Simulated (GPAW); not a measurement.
# Screening of a field by 1T-VSeTe monolayer

Wanted: the out-of-plane polarisability of 1T-VSeTe monolayer.

Program: GPAW 26.7.0. Level of theory: GPAW, PAW setups; layer in a repeated cell with vacuum, relaxation of atoms and in-plane cell, in the first sound run; inputs show where later runs differ. Results are calculated unless marked as measured.

Most raw output is cut from this account.

### 1. The starting structure

The cell holds 3 atoms: 1 Te, 1 V and 1 Se. Its edges and angles: a = 3.465 Å, b = 3.465 Å, c = 21.582 Å, α = 90.0°, β = 90.0°, γ = 120.0°. Vacuum lies along c.

### 2. Relaxing the atoms

Forces are removed first; all later runs use this geometry.

File run.py:

```python
import json
import numpy as np
from ase import Atoms
from ase.filters import FrechetCellFilter
from ase.optimize import BFGS
from gpaw import GPAW, PW

slab = Atoms(
    ['Te', 'V', 'Se'],
    positions=[
        [1.73250, 1.00026, 9.00000],
        [0.00000, 0.00000, 10.92605],
        [-0.00000, 2.00052, 12.58205]],
    cell=[[3.465, 0.0, 0.0], [-1.7325, 3.00078, 0.0], [0.0, 0.0, 21.582]],
    pbc=[True, True, True],
    magmoms=[0.0, 1.0, 0.0])

slab.calc = GPAW(mode=PW(600), xc='PBE', kpts={'size': (9, 9, 1), 'gamma': True},
                 occupations={'name': 'fermi-dirac', 'width': 0.05}, nbands='160%',
                 convergence={'density': 1e-05}, maxiter=200,
                 symmetry={'tolerance': 1e-3}, txt='slab.txt')
result = {}
# The in-plane cell is free; stress needs a cell that repeats along all three vectors
path = []
opt = BFGS(FrechetCellFilter(slab, mask=[1, 1, 0, 0, 0, 1]), maxstep=0.2)
opt.attach(lambda: path.append((slab.get_potential_energy(), slab.positions.tolist(), slab.get_forces().tolist())))
result['relaxed'] = bool(opt.run(fmax=0.02, steps=45))
result['path'] = path
result['cell'] = slab.cell.tolist()
print('in-plane lattice', slab.cell.cellpar().round(4)[[0, 1, 5]])
energy = slab.get_potential_energy()
fermi = slab.calc.get_fermi_level()
v = slab.calc.get_electrostatic_potential().mean((0, 1)) - fermi
n = slab.calc.get_pseudo_density().mean((0, 1))
L = slab.cell[2, 2]
z = np.arange(len(v)) * L / len(v)
low, high = slab.positions[:, 2].min(), slab.positions[:, 2].max()
below, above = np.interp([low - 6.8, high + 6.8], z, v)
slopes = [np.interp(x, z, np.gradient(v, z)) for x in (low - 6.8, high + 6.8)]
eps = np.array([[slab.calc.get_eigenvalues(k, s) for k in range(len(slab.calc.get_ibz_k_points()))]
                for s in range(slab.calc.get_number_of_spins())]) - fermi
top, bottom = eps[eps < 0].max(), eps[eps > 0].min()
dipole = slab.get_dipole_moment()[2]
print(f'energy {energy:.4f} eV, Fermi level {fermi:.4f} eV, dipole {dipole:.5f} e A')
print(f'potential 6.8 A off the faces, from the Fermi level: lower {below:.4f} eV, upper {above:.4f} eV')
print(f'slope of the potential there: lower {slopes[0]:.5f}, upper {slopes[1]:.5f} eV/A')
print(f'nearest levels on the mesh: {top:.4f} and {bottom:.4f} eV')
print('magnetic moment', round(slab.get_magnetic_moment(), 3))
result.update(energy=energy, fermi=fermi, dipole=dipole, below=below, above=above, slopes=slopes, edges=[top, bottom],
              z=z.tolist(), v=v.tolist(), n=n.tolist(), positions=slab.positions.tolist(),
              forces=slab.get_forces(apply_constraint=False).tolist(), moments=slab.get_magnetic_moments().tolist())
json.dump(result, open('result.json', 'w'))
```

On the command line:

```sh
OMP_NUM_THREADS=1 OPENBLAS_NUM_THREADS=1 python run.py
```

Elapsed: 12 min, on 1 thread of Arm Neoverse V1, shared host; peak memory 0.48 GiB.

Numbers from this step:

```yaml
dipole_along_the_normal: -0.04216 e·Å
levels_nearest_the_fermi_level_on_the_mesh: -0.03389, 0.04029 eV from the Fermi level
site_moments: -0.06570, 0.9172, -0.03049 μB
sum_of_the_site_moments: 0.8210 μB
```

Table of electrostatic potential energy of an electron (without an applied field's), less the Fermi level, planar mean by z:

z (Å), electrostatic potential energy of an electron (without an applied field's), less the Fermi level, planar mean (eV) and a bar from the least value:
```
        0        4.8 ##############################
        1        4.7 ##############################
        2        4.7 ##############################
        3        4.7 ##############################
        4        4.6 ##############################
        5        4.6 ##############################
        6        4.5 ##############################
        7        4.4 #############################
        8        1.6 ##########################
        9      -20.4 
       10       -3.8 ####################
       11      -11.9 ##########
       12       -9.4 #############
       13       -3.2 ####################
       14        4.6 ##############################
       15        5.0 ##############################
       16        4.9 ##############################
       17        4.9 ##############################
       18        4.9 ##############################
       19        4.8 ##############################
       20        4.8 ##############################
       21        4.8 ##############################
```

The pseudo valence density, planar mean oscillates, so the rows of the table below give means over windows of 1 Å about each position, cut where the curve ends. Its maxima inside the range that stand out by 2 % of the span (Å: e/Å³): 8.6: 0.306, 9.7: 0.359, 10.9: 1.38, 12.8: 0.349. Its minima: 9.2: 0.107, 10.2: 0.305, 12.4: 0.201.

The pseudo valence density, planar mean by z; means over each step:

| z (Å) | pseudo valence density, planar mean (e/Å³) |
| --- | --- |
| 5 | 3.8e-5 |
| 6 | 6.4e-4 |
| 7 | 0.0109 |
| 8 | 0.134 |
| 9 | 0.214 |
| 10 | 0.354 |
| 11 | 1.01 |
| 12 | 0.375 |
| 13 | 0.244 |
| 14 | 0.0313 |
| 15 | 0.00150 |
| 16 | 7.9e-5 |

Site moment by atom:

| atom | site moment (μB) |
| --- | --- |
| Te1 | -0.066 |
| V2 | 0.917 |
| Se3 | -0.030 |

The relaxation lowered the energy of the cell by 0.183 eV (energies extrapolated to zero smearing; the optimiser's log prints free energies). The largest force left on a free atom is 0.019 eV/Å.

### 3. The slab's potential

With the geometry fixed, the planar mean of the potential gives the vacuum level on each side.

This step: GPAW, PAW setups; slab in vacuum (GPAW 26.7.0).

The cell differs from the one that the last finished run ended in (c 21.582 → 21.293 Å).

Edit run.py of step 2 so:

```diff
@@ -3,4 +3,2 @@
 from ase import Atoms
-from ase.filters import FrechetCellFilter
-from ase.optimize import BFGS
 from gpaw import GPAW, PW
@@ -10,22 +8,15 @@
     positions=[
-        [1.73250, 1.00026, 9.00000],
-        [0.00000, 0.00000, 10.92605],
-        [-0.00000, 2.00052, 12.58205]],
-    cell=[[3.465, 0.0, 0.0], [-1.7325, 3.00078, 0.0], [0.0, 0.0, 21.582]],
-    pbc=[True, True, True],
+        [1.74436, 1.00711, 9.00000],
+        [0.00000, -0.00000, 10.83149],
+        [-0.00000, 2.01422, 12.29283]],
+    cell=[[3.48872, -0.0, 0.0], [-1.74436, 3.02132, 0.0], [0.0, 0.0, 21.2928]],
+    pbc=[True, True, False],
     magmoms=[0.0, 1.0, 0.0])
 
-slab.calc = GPAW(mode=PW(600), xc='PBE', kpts={'size': (9, 9, 1), 'gamma': True},
+slab.calc = GPAW(mode=PW(400), xc='PBE', kpts={'size': (9, 9, 1), 'gamma': True},
                  occupations={'name': 'fermi-dirac', 'width': 0.05}, nbands='160%',
                  convergence={'density': 1e-05}, maxiter=200,
+                 poissonsolver={'dipolelayer': 'xy'},
                  symmetry={'tolerance': 1e-3}, txt='slab.txt')
 result = {}
-# The in-plane cell is free; stress needs a cell that repeats along all three vectors
-path = []
-opt = BFGS(FrechetCellFilter(slab, mask=[1, 1, 0, 0, 0, 1]), maxstep=0.2)
-opt.attach(lambda: path.append((slab.get_potential_energy(), slab.positions.tolist(), slab.get_forces().tolist())))
-result['relaxed'] = bool(opt.run(fmax=0.02, steps=45))
-result['path'] = path
-result['cell'] = slab.cell.tolist()
-print('in-plane lattice', slab.cell.cellpar().round(4)[[0, 1, 5]])
 energy = slab.get_potential_energy()
```

Wall time 66 s (1 thread); peak memory 0.25 GiB.

Numbers from this step:

| Quantity | Value |
| --- | --- |
| dipole along the normal | -0.03104 e·Å |
| levels nearest the Fermi level on the mesh | -0.03483, 0.03898 eV from the Fermi level |
| upper work function | 5.029 eV |
| lower work function | 4.499 eV |
| site moments | -0.06547, 0.9143, -0.03023 μB |
| sum of the site moments | 0.8186 μB |

The electrostatic potential energy of an electron (without an applied field's), less the Fermi level, planar mean by z:

| z (Å) | electrostatic potential energy of an electron (without an applied field's), less the Fermi level, planar mean (eV) |
| --- | --- |
| 0.0 | 4.76 |
| 0.5 | 4.50 |
| 1.0 | 4.50 |
| 1.5 | 4.50 |
| 2.0 | 4.50 |
| 2.5 | 4.50 |
| 3.0 | 4.50 |
| 3.5 | 4.50 |
| 4.0 | 4.50 |
| 4.5 | 4.50 |
| 5.0 | 4.50 |
| 5.5 | 4.50 |
| 6.0 | 4.48 |
| 6.5 | 4.44 |
| 7.0 | 4.25 |
| 7.5 | 3.47 |
| 8.0 | 0.404 |
| 8.5 | -9.77 |
| 9.0 | -21.5 |
| 9.5 | -10.5 |
| 10.0 | -3.34 |
| 10.5 | -8.56 |
| 11.0 | -11.0 |
| 11.5 | -5.45 |
| 12.0 | -12.8 |
| 12.5 | -14.2 |
| 13.0 | -0.690 |
| 13.5 | 3.73 |
| 14.0 | 4.74 |
| 14.5 | 4.97 |
| 15.0 | 5.01 |
| 15.5 | 5.03 |
| 16.0 | 5.03 |
| 16.5 | 5.03 |
| 17.0 | 5.03 |
| 17.5 | 5.03 |
| 18.0 | 5.03 |
| 18.5 | 5.03 |
| 19.0 | 5.03 |
| 19.5 | 5.03 |
| 20.0 | 5.03 |
| 20.5 | 5.03 |
| 21.0 | 4.97 |

The pseudo valence density, planar mean oscillates, so the rows of the table below give means over windows of 1 Å about each position, cut where the curve ends. Its maxima inside the range that stand out by 2 % of the span (Å: e/Å³): 8.5: 0.305, 9.6: 0.360, 10.9: 1.44, 12.8: 0.335. Its minima: 8.9: 0.109, 10.0: 0.302, 12.3: 0.207.

The pseudo valence density, planar mean by z; means over each step:

| z (Å) | pseudo valence density, planar mean (e/Å³) |
| --- | --- |
| 5 | 5.7e-5 |
| 6 | 9.6e-4 |
| 7 | 0.0158 |
| 8 | 0.166 |
| 9 | 0.220 |
| 10 | 0.409 |
| 11 | 0.971 |
| 12 | 0.346 |
| 13 | 0.220 |
| 14 | 0.0222 |
| 15 | 0.00103 |
| 16 | 5.4e-5 |

The potential is flat to 6.6e-5 eV/Å where it is read, so the vacuum is wide enough.

### 4. In a field

A uniform field along the normal polarises the slab; the atoms stay fixed, so this is the electronic response alone.

Edit run.py of step 3 so:

```diff
@@ -4,2 +4,3 @@
 from gpaw import GPAW, PW
+from gpaw.external import ConstantElectricField
 
@@ -19,2 +20,3 @@
                  poissonsolver={'dipolelayer': 'xy'},
+                 external=ConstantElectricField(-0.2, [0, 0, 1]),
                  symmetry={'tolerance': 1e-3}, txt='slab.txt')
```

It took 3.9 min on 1 thread; peak memory 0.36 GiB.

Numbers from this step:

* dipole along the normal: -0.09794 e·Å
* levels nearest the Fermi level on the mesh: -0.03871, 0.03930 eV from the Fermi level
* site moments: -0.06549, 0.9123, -0.03057 μB
* sum of the site moments: 0.8162 μB
* potential below the slab, the applied field's own ramp left out: 3.902 eV from the Fermi level
* potential above the slab, the applied field's own ramp left out: 5.583 eV from the Fermi level

Table of electrostatic potential energy of an electron (without an applied field's), less the Fermi level, planar mean by z:

| z (Å) | electrostatic potential energy of an electron (without an applied field's), less the Fermi level, planar mean (eV) |
| --- | --- |
| 0.0 | 4.74 |
| 0.5 | 3.90 |
| 1.0 | 3.90 |
| 1.5 | 3.90 |
| 2.0 | 3.90 |
| 2.5 | 3.90 |
| 3.0 | 3.90 |
| 3.5 | 3.90 |
| 4.0 | 3.90 |
| 4.5 | 3.90 |
| 5.0 | 3.90 |
| 5.5 | 3.90 |
| 6.0 | 3.89 |
| 6.5 | 3.85 |
| 7.0 | 3.67 |
| 7.5 | 2.92 |
| 8.0 | -0.0900 |
| 8.5 | -10.2 |
| 9.0 | -21.8 |
| 9.5 | -10.7 |
| 10.0 | -3.46 |
| 10.5 | -8.58 |
| 11.0 | -11.0 |
| 11.5 | -5.28 |
| 12.0 | -12.6 |
| 12.5 | -13.9 |
| 13.0 | -0.247 |
| 13.5 | 4.23 |
| 14.0 | 5.28 |
| 14.5 | 5.51 |
| 15.0 | 5.57 |
| 15.5 | 5.58 |
| 16.0 | 5.58 |
| 16.5 | 5.58 |
| 17.0 | 5.58 |
| 17.5 | 5.58 |
| 18.0 | 5.58 |
| 18.5 | 5.58 |
| 19.0 | 5.58 |
| 19.5 | 5.58 |
| 20.0 | 5.58 |
| 20.5 | 5.58 |
| 21.0 | 5.39 |

The dipole is now -0.0979 e Å, against -0.031 in the run without a field.

### 5. Field on

Edit run.py of step 4 so:

```diff
@@ -20,3 +20,3 @@
                  poissonsolver={'dipolelayer': 'xy'},
-                 external=ConstantElectricField(-0.2, [0, 0, 1]),
+                 external=ConstantElectricField(-0.1, [0, 0, 1]),
                  symmetry={'tolerance': 1e-3}, txt='slab.txt')
```

Run time: 3.9 min. Hardware: 1 thread; peak memory 0.36 GiB.

This step gave:

| Property | Result |
| --- | --- |
| dipole along the normal | -0.06440 e·Å |
| levels nearest the Fermi level on the mesh | -0.03650, 0.03886 eV from the Fermi level |
| site moments | -0.06549, 0.9133, -0.03041 μB |
| sum of the site moments | 0.8174 μB |
| potential below the slab, the applied field's own ramp left out | 4.200 eV from the Fermi level |
| potential above the slab, the applied field's own ramp left out | 5.305 eV from the Fermi level |

The electrostatic potential energy of an electron (without an applied field's), less the Fermi level, planar mean by z:

z (Å), electrostatic potential energy of an electron (without an applied field's), less the Fermi level, planar mean (eV) and a bar from the least value:
```
      0.0        4.8 #############################
      0.5        4.2 #############################
      1.0        4.2 #############################
      1.5        4.2 #############################
      2.0        4.2 #############################
      2.5        4.2 #############################
      3.0        4.2 #############################
      3.5        4.2 #############################
      4.0        4.2 #############################
      4.5        4.2 #############################
      5.0        4.2 #############################
      5.5        4.2 #############################
      6.0        4.2 #############################
      6.5        4.1 #############################
      7.0        4.0 #############################
      7.5        3.2 ############################
      8.0        0.2 ########################
      8.5      -10.0 #############
      9.0      -21.6 
      9.5      -10.6 ############
     10.0       -3.4 ####################
     10.5       -8.6 ###############
     11.0      -11.0 ############
     11.5       -5.4 ##################
     12.0      -12.7 ##########
     12.5      -14.0 ########
     13.0       -0.5 ########################
     13.5        4.0 #############################
     14.0        5.0 ##############################
     14.5        5.2 ##############################
     15.0        5.3 ##############################
     15.5        5.3 ##############################
     16.0        5.3 ##############################
     16.5        5.3 ##############################
     17.0        5.3 ##############################
     17.5        5.3 ##############################
     18.0        5.3 ##############################
     18.5        5.3 ##############################
     19.0        5.3 ##############################
     19.5        5.3 ##############################
     20.0        5.3 ##############################
     20.5        5.3 ##############################
     21.0        5.2 ##############################
```

The dipole is now -0.0644 e Å, against -0.031 in the run without a field.

### 6. Field on

Edit run.py of step 5 so:

```diff
@@ -20,3 +20,3 @@
                  poissonsolver={'dipolelayer': 'xy'},
-                 external=ConstantElectricField(-0.1, [0, 0, 1]),
+                 external=ConstantElectricField(-0.05, [0, 0, 1]),
                  symmetry={'tolerance': 1e-3}, txt='slab.txt')
```

It took 3.9 min on 1 thread; peak memory 0.36 GiB.

Electrostatic potential energy of an electron (without an applied field's), less the Fermi level, planar mean against z:

z (Å), electrostatic potential energy of an electron (without an applied field's), less the Fermi level, planar mean (eV) and a bar from the least value:
```
      0.0        4.8 ##############################
      0.5        4.3 #############################
      1.0        4.3 #############################
      1.5        4.3 #############################
      2.0        4.3 #############################
      2.5        4.3 #############################
      3.0        4.3 #############################
      3.5        4.3 #############################
      4.0        4.3 #############################
      4.5        4.3 #############################
      5.0        4.3 #############################
      5.5        4.3 #############################
      6.0        4.3 #############################
      6.5        4.3 #############################
      7.0        4.1 #############################
      7.5        3.3 ############################
      8.0        0.3 #########################
      8.5       -9.9 #############
      9.0      -21.6 
      9.5      -10.5 ############
     10.0       -3.4 ####################
     10.5       -8.6 ###############
     11.0      -11.0 ############
     11.5       -5.4 ##################
     12.0      -12.8 ##########
     12.5      -14.1 ########
     13.0       -0.6 ########################
     13.5        3.9 #############################
     14.0        4.9 ##############################
     14.5        5.1 ##############################
     15.0        5.2 ##############################
     15.5        5.2 ##############################
     16.0        5.2 ##############################
     16.5        5.2 ##############################
     17.0        5.2 ##############################
     17.5        5.2 ##############################
     18.0        5.2 ##############################
     18.5        5.2 ##############################
     19.0        5.2 ##############################
     19.5        5.2 ##############################
     20.0        5.2 ##############################
     20.5        5.2 ##############################
     21.0        5.1 ##############################
```

### 7. In a field

Edit run.py of step 6 so:

```diff
@@ -20,3 +20,3 @@
                  poissonsolver={'dipolelayer': 'xy'},
-                 external=ConstantElectricField(-0.05, [0, 0, 1]),
+                 external=ConstantElectricField(0.05, [0, 0, 1]),
                  symmetry={'tolerance': 1e-3}, txt='slab.txt')
```

It took 4 min on 1 thread; peak memory 0.37 GiB.

Electrostatic potential energy of an electron (without an applied field's), less the Fermi level, planar mean against z:

| z (Å) | electrostatic potential energy of an electron (without an applied field's), less the Fermi level, planar mean (eV) |
| --- | --- |
| 0.0 | 4.77 |
| 0.5 | 4.65 |
| 1.0 | 4.65 |
| 1.5 | 4.65 |
| 2.0 | 4.65 |
| 2.5 | 4.65 |
| 3.0 | 4.65 |
| 3.5 | 4.65 |
| 4.0 | 4.65 |
| 4.5 | 4.65 |
| 5.0 | 4.65 |
| 5.5 | 4.65 |
| 6.0 | 4.63 |
| 6.5 | 4.59 |
| 7.0 | 4.39 |
| 7.5 | 3.61 |
| 8.0 | 0.528 |
| 8.5 | -9.67 |
| 9.0 | -21.4 |
| 9.5 | -10.4 |
| 10.0 | -3.31 |
| 10.5 | -8.55 |
| 11.0 | -11.1 |
| 11.5 | -5.49 |
| 12.0 | -12.9 |
| 12.5 | -14.3 |
| 13.0 | -0.800 |
| 13.5 | 3.60 |
| 14.0 | 4.61 |
| 14.5 | 4.83 |
| 15.0 | 4.88 |
| 15.5 | 4.89 |
| 16.0 | 4.89 |
| 16.5 | 4.89 |
| 17.0 | 4.89 |
| 17.5 | 4.89 |
| 18.0 | 4.89 |
| 18.5 | 4.89 |
| 19.0 | 4.89 |
| 19.5 | 4.89 |
| 20.0 | 4.89 |
| 20.5 | 4.89 |
| 21.0 | 4.86 |

[end of part 1 of 2]

[Logs are printed without paths, hosts, clocks, repeated set-up lines and the standing remarks that a program may print on its own settings, such as how far it seeks lower states.]

[Hosts, paths, dates, database ids (printed as entryN), source tags and the programs' standing remarks are cut or masked in the printed files.]
